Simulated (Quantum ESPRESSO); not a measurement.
# CdTe: band edges, effective masses and transport, part 3 of 6

How do electrons and holes move in CdTe? Find the band edges, their curvature and the transport coefficients against doping.

Quantum ESPRESSO 7.5; DFT PBEsol, scalar-relativistic, plane waves, GBRV ultrasoft pseudopotentials.

So far, gap on the ground-state mesh (eV): step 2 (a first look on a coarse mesh) 0.648; step 3 (relaxing cell and atoms, occupations fixed, SCF threshold …) 0.630. The relaxed cell has a = 6.495 Å (conventional setting).

### 4. Ground state

The self-consistent density of the unstrained cell, on which its band runs build.

The input, scf.in:

```
&control
   calculation = 'scf'
   prefix = 'x'
   outdir = './tmp'
   pseudo_dir = './pseudo'
   tprnfor = .true.
   tstress = .true.
/
&system
   ibrav = 0
   nat = 2
   ntyp = 2
   ecutwfc = 40.0
   ecutrho = 240.0
   occupations = 'fixed'
   nbnd = 11
/
&electrons
   conv_thr = 1.0d-12
   mixing_beta = 0.7
   electron_maxstep = 100
/
ATOMIC_SPECIES
 Cd    112.4140  Cd.upf
 Te    127.6000  Te.upf
CELL_PARAMETERS angstrom
     0.000000000    3.247700424    3.247700424
     3.247700424    0.000000000    3.247700424
     3.247700424    3.247700424    0.000000000
ATOMIC_POSITIONS crystal
 Cd     0.000000000   0.000000000   0.000000000
 Te     0.250000000   0.250000000   0.250000000
K_POINTS automatic
 6 6 6 0 0 0
```

On the command line:

```console
$ OMP_NUM_THREADS=1 mpirun -n 4 pw.x -nk 4 -in scf.in > scf.out
```

The program printed:

```text
[banner, memory and clock lines left out]
Program PWSCF v.7.5

     Message from routine setup:
     using ibrav=0 with symmetry is DISCOURAGED, use correct ibrav instead

     G-vector sticks info

     bravais-lattice index     =            0
     lattice parameter (alat)  =       8.6794  a.u.
     unit-cell volume          =     462.3326 (a.u.)^3
     number of atoms/cell      =            2
     number of atomic types    =            2
     number of electrons       =        18.00
     number of Kohn-Sham states=           11
     kinetic-energy cutoff     =      40.0000  Ry
     charge density cutoff     =     240.0000  Ry
     scf convergence threshold =      1.0E-12
     mixing beta               =       0.7000
     number of iterations used =            8  plain     mixing
     Exchange-correlation= SLA  PW   PSX  PSC
                           (   1   4  10   8   0   0   0)

     celldm(1)=   8.679402  celldm(2)=   0.000000  celldm(3)=   0.000000
     celldm(4)=   0.000000  celldm(5)=   0.000000  celldm(6)=   0.000000

     crystal axes: (cart. coord. in units of alat)
               a(1) = (   0.000000   0.707107   0.707107 )
               a(2) = (   0.707107   0.000000   0.707107 )
               a(3) = (   0.707107   0.707107   0.000000 )

     reciprocal axes: (cart. coord. in units 2 pi/alat)
               b(1) = ( -0.707107  0.707107  0.707107 )
               b(2) = (  0.707107 -0.707107  0.707107 )
               b(3) = (  0.707107  0.707107 -0.707107 )

     PseudoPot. # 1 for Cd read from file:
     ./pseudo/Cd.upf
     Pseudo is Ultrasoft + core correction, Zval = 12.0
     Using radial grid of  889 points,  6 beta functions with:
                l(1) =   0
                l(2) =   0
                l(3) =   1
                l(4) =   1
                l(5) =   2
                l(6) =   2
     Q(r) pseudized with  6 coefficients,  rinner =    1.000   1.000   1.000
                                                       1.000   1.000

     PseudoPot. # 2 for Te read from file:
     ./pseudo/Te.upf
     Pseudo is Ultrasoft + core correction, Zval =  6.0
     Using radial grid of  891 points,  5 beta functions with:
                l(1) =   0
                l(2) =   0
                l(3) =   1
                l(4) =   1
                l(5) =   2
     Q(r) pseudized with  6 coefficients,  rinner =    1.800   1.800   1.800
                                                       1.800   1.800

     atomic species   valence    mass     pseudopotential
     Cd               12.00   112.41400     Cd( 1.00)
     Te                6.00   127.60000     Te( 1.00)

     24 Sym. Ops. (no inversion) found

   Cartesian axes

     site n.     atom                  positions (alat units)
         1        Cd     tau(   1) = (   0.0000000   0.0000000   0.0000000  )
         2        Te     tau(   2) = (   0.3535534   0.3535534   0.3535534  )

     number of k points=    16
                       cart. coord. in units 2pi/alat
        k(    1) = (   0.0000000   0.0000000   0.0000000), wk =   0.0092593
        k(    2) = (   0.1178511   0.1178511  -0.1178511), wk =   0.0740741
        k(    3) = (   0.2357023   0.2357023  -0.2357023), wk =   0.0740741
        k(    4) = (  -0.3535534  -0.3535534   0.3535534), wk =   0.0370370
        k(    5) = (   0.2357023   0.0000000  -0.0000000), wk =   0.0555556
        k(    6) = (   0.3535534   0.1178511  -0.1178511), wk =   0.2222222
        k(    7) = (  -0.2357023  -0.4714045   0.4714045), wk =   0.2222222
        k(    8) = (  -0.1178511  -0.3535534   0.3535534), wk =   0.2222222
        k(    9) = (   0.0000000  -0.2357023   0.2357023), wk =   0.1111111
        k(   10) = (   0.4714045   0.0000000  -0.0000000), wk =   0.0555556
        k(   11) = (  -0.1178511  -0.5892557   0.5892557), wk =   0.2222222
        k(   12) = (  -0.0000000  -0.4714045   0.4714045), wk =   0.1111111
        k(   13) = (  -0.7071068   0.0000000   0.0000000), wk =   0.0277778
        k(   14) = (  -0.2357023  -0.4714045   0.7071068), wk =   0.2222222
        k(   15) = (  -0.1178511  -0.3535534   0.5892557), wk =   0.2222222
        k(   16) = (  -0.7071068   0.2357023   0.0000000), wk =   0.1111111

     Dense  grid:    29003 G-vectors     FFT dimensions: (  45,  45,  45)

     Smooth grid:    15665 G-vectors     FFT dimensions: (  36,  36,  36)

     Initial potential from superposition of free atoms

     starting charge      17.4998, renormalised to      18.0000

     negative rho (up, down):  2.236E-02 0.000E+00
     Starting wfcs are   13 randomized atomic wfcs

     per-process dynamical memory:    33.6 Mb

     Self-consistent Calculation

     iteration #  1     ecut=    40.00 Ry     beta= 0.70
     Davidson diagonalization with overlap
     ethr =  1.00E-02,  avg # of iterations =  2.4

     Threshold (ethr) on eigenvalues was too large:
     Diagonalizing with lowered threshold

     Davidson diagonalization with overlap
     ethr =  4.39E-04,  avg # of iterations =  2.0

     negative rho (up, down):  2.152E-02 0.000E+00

     total energy              =    -140.93795250 Ry
     estimated scf accuracy    <       0.08134189 Ry

     iteration #  2     ecut=    40.00 Ry     beta= 0.70
     Davidson diagonalization with overlap
     ethr =  4.52E-04,  avg # of iterations =  2.0

     negative rho (up, down):  2.216E-02 0.000E+00

     total energy              =    -140.96715344 Ry
     estimated scf accuracy    <       0.03956013 Ry

     iteration #  3     ecut=    40.00 Ry     beta= 0.70
     Davidson diagonalization with overlap
     ethr =  2.20E-04,  avg # of iterations =  2.0

     negative rho (up, down):  2.237E-02 0.000E+00

     total energy              =    -140.97428963 Ry
     estimated scf accuracy    <       0.00048949 Ry

     iteration #  4     ecut=    40.00 Ry     beta= 0.70
     Davidson diagonalization with overlap
     ethr =  2.72E-06,  avg # of iterations =  5.8

     negative rho (up, down):  2.237E-02 0.000E+00

     total energy              =    -140.97453076 Ry
     estimated scf accuracy    <       0.00023382 Ry

     iteration #  5     ecut=    40.00 Ry     beta= 0.70
     Davidson diagonalization with overlap
     ethr =  1.30E-06,  avg # of iterations =  2.0

     negative rho (up, down):  2.238E-02 0.000E+00

     total energy              =    -140.97457285 Ry
     estimated scf accuracy    <       0.00000472 Ry

     iteration #  6     ecut=    40.00 Ry     beta= 0.70
     Davidson diagonalization with overlap
     ethr =  2.62E-08,  avg # of iterations =  6.5

     negative rho (up, down):  2.239E-02 0.000E+00

     total energy              =    -140.97458179 Ry
     estimated scf accuracy    <       0.00001164 Ry

     iteration #  7     ecut=    40.00 Ry     beta= 0.70
     Davidson diagonalization with overlap
     ethr =  2.62E-08,  avg # of iterations =  2.0

     negative rho (up, down):  2.240E-02 0.000E+00

     total energy              =    -140.97458227 Ry
     estimated scf accuracy    <       0.00000144 Ry

     iteration #  8     ecut=    40.00 Ry     beta= 0.70
     Davidson diagonalization with overlap
     ethr =  8.00E-09,  avg # of iterations =  2.0

     negative rho (up, down):  2.240E-02 0.000E+00

     total energy              =    -140.97458263 Ry
     estimated scf accuracy    <          7.5E-09 Ry

     iteration #  9     ecut=    40.00 Ry     beta= 0.70
     Davidson diagonalization with overlap
     ethr =  4.19E-11,  avg # of iterations =  9.1

     negative rho (up, down):  2.240E-02 0.000E+00

     total energy              =    -140.97458268 Ry
     estimated scf accuracy    <          4.8E-09 Ry

     iteration # 10     ecut=    40.00 Ry     beta= 0.70
     Davidson diagonalization with overlap
     ethr =  2.68E-11,  avg # of iterations =  1.0

     negative rho (up, down):  2.240E-02 0.000E+00

     total energy              =    -140.97458268 Ry
     estimated scf accuracy    <          2.5E-09 Ry

     iteration # 11     ecut=    40.00 Ry     beta= 0.70
     Davidson diagonalization with overlap
     ethr =  1.40E-11,  avg # of iterations =  2.0

     negative rho (up, down):  2.240E-02 0.000E+00

     total energy              =    -140.97458268 Ry
     estimated scf accuracy    <          9.9E-11 Ry

     iteration # 12     ecut=    40.00 Ry     beta= 0.70
     Davidson diagonalization with overlap
     ethr =  5.49E-13,  avg # of iterations =  5.1

     negative rho (up, down):  2.240E-02 0.000E+00

     total energy              =    -140.97458268 Ry
     estimated scf accuracy    <          2.6E-11 Ry

     iteration # 13     ecut=    40.00 Ry     beta= 0.70
     Davidson diagonalization with overlap
     ethr =  1.42E-13,  avg # of iterations =  2.4

     negative rho (up, down):  2.240E-02 0.000E+00

     End of self-consistent calculation

          k = 0.0000 0.0000 0.0000 (  1989 PWs)   bands (ev):

    -6.2496  -3.2606  -3.2606  -3.2606  -3.0005  -3.0005   4.9479   4.9479
     4.9479   5.5777   9.4500

          k = 0.1179 0.1179-0.1179 (  1976 PWs)   bands (ev):

    -6.1484  -3.2417  -3.2417  -3.1794  -3.0010  -3.0010   3.1767   4.7170
     4.7170   6.6962   9.5595

          k = 0.2357 0.2357-0.2357 (  1994 PWs)   bands (ev):

    -5.9441  -3.2097  -3.2097  -2.9953  -2.9953  -2.9059   1.3390   4.3329
     4.3329   6.7566  10.0894

          k =-0.3536-0.3536 0.3536 (  1946 PWs)   bands (ev):

    -5.8429  -3.1972  -3.1972  -2.9879  -2.9879  -2.6592   0.4969   4.1667
     4.1667   6.6432  10.0489

          k = 0.2357 0.0000-0.0000 (  1985 PWs)   bands (ev):

    -6.1149  -3.2226  -3.2226  -3.1808  -3.0092  -2.9911   3.1699   4.3360
     4.3360   7.3510   8.5414

          k = 0.3536 0.1179-0.1179 (  1974 PWs)   bands (ev):

    -5.9459  -3.1973  -3.1859  -3.0515  -2.9834  -2.9310   1.7930   3.8078
     3.9259   7.7183   8.8899

          k =-0.2357-0.4714 0.4714 (  1962 PWs)   bands (ev):

    -5.8125  -3.1827  -3.1704  -3.0146  -2.9843  -2.6358   0.7073   3.2784
     3.8438   7.6217   9.5504

          k =-0.1179-0.3536 0.3536 (  1977 PWs)   bands (ev):

    -5.8454  -3.1844  -3.1839  -3.0014  -3.0001  -2.7182   0.9715   3.1434
     4.1424   7.6782   9.7949

          k = 0.0000-0.2357 0.2357 (  1977 PWs)   bands (ev):

    -6.0129  -3.2200  -3.2059  -3.0537  -3.0093  -2.9763   2.1993   3.6805
     4.5952   7.5190   9.5344

          k = 0.4714 0.0000-0.0000 (  1980 PWs)   bands (ev):

    -5.8471  -3.1399  -3.1399  -3.0917  -2.9722  -2.8208   1.4442   3.4405
     3.4405   7.5652   7.9973

          k =-0.1179-0.5893 0.5893 (  1977 PWs)   bands (ev):

    -5.7500  -3.1386  -3.1184  -3.0660  -2.9725  -2.5735   0.8205   2.7743
     3.3072   7.6620   8.5555

          k =-0.0000-0.4714 0.4714 (  1963 PWs)   bands (ev):

    -5.7502  -3.1583  -3.1377  -3.0262  -2.9914  -2.5105   0.7813   2.3167
     3.6166   7.8915   9.9482

          k =-0.7071 0.0000 0.0000 (  1964 PWs)   bands (ev):

    -5.7180  -3.1056  -3.0948  -3.0948  -2.9627  -2.5290   0.6169   3.0740
     3.0740   7.4280   7.5108

          k =-0.2357-0.4714 0.7071 (  1982 PWs)   bands (ev):

    -5.8141  -3.1643  -3.1559  -3.0412  -2.9834  -2.6960   1.1357   2.8576
     3.6186   8.4269   8.9903

          k =-0.1179-0.3536 0.5893 (  1976 PWs)   bands (ev):

    -5.7502  -3.1567  -3.1408  -3.0236  -2.9928  -2.5098   0.7450   2.5423
     3.3344   8.5620   9.4670

          k =-0.7071 0.2357 0.0000 (  1964 PWs)   bands (ev):

    -5.7191  -3.1275  -3.1266  -3.0474  -2.9819  -2.4640   0.7011   2.7242
     2.8048   8.5628   8.6275

     highest occupied, lowest unoccupied level (ev):     4.9479    5.5777

!    total energy              =    -140.97458268 Ry
     estimated scf accuracy    <          9.7E-13 Ry

     The total energy is the sum of the following terms:
     one-electron contribution =     -46.73613356 Ry
     hartree contribution      =      35.79980482 Ry
     xc contribution           =     -53.39547780 Ry
     ewald contribution        =     -76.64277614 Ry

     convergence has been achieved in  13 iterations

     negative rho (up, down):  2.240E-02 0.000E+00

     Forces acting on atoms (cartesian axes, Ry/au):

     atom    1 type  1   force =     0.00000000    0.00000000    0.00000000
     atom    2 type  2   force =     0.00000000    0.00000000    0.00000000

     Total force =     0.000000     Total SCF correction =     0.000000

     Computing stress (Cartesian axis) and pressure

     negative rho (up, down):  2.240E-02 0.000E+00
          total   stress  (Ry/bohr**3)                   (kbar)     P=        0.12
   0.00000079   0.00000000   0.00000000            0.12        0.00        0.00
   0.00000000   0.00000079  -0.00000000            0.00        0.12       -0.00
  -0.00000000  -0.00000000   0.00000079           -0.00       -0.00        0.12

     XML data file, charge density, pseudopotentials, collected wavefunctions
```

Elapsed: 5.4 s, on 4 MPI ranks of Arm Neoverse V1, shared host; peak memory 0.08 GiB.

At this level the gap is 0.63 eV on the k-mesh of the self-consistent run, which can miss the band edges.

[end of part 3 of 6]

[Launcher and loader lines and one remark on files are left out of these logs.]

[Logs are printed without paths, hosts, clocks, repeated set-up lines and the standing remarks that a program may print on its own settings, such as how far it seeks lower states.]

[Hosts, paths, dates, database ids (printed as entryN), source tags and the programs' standing remarks are cut or masked in the printed files.]
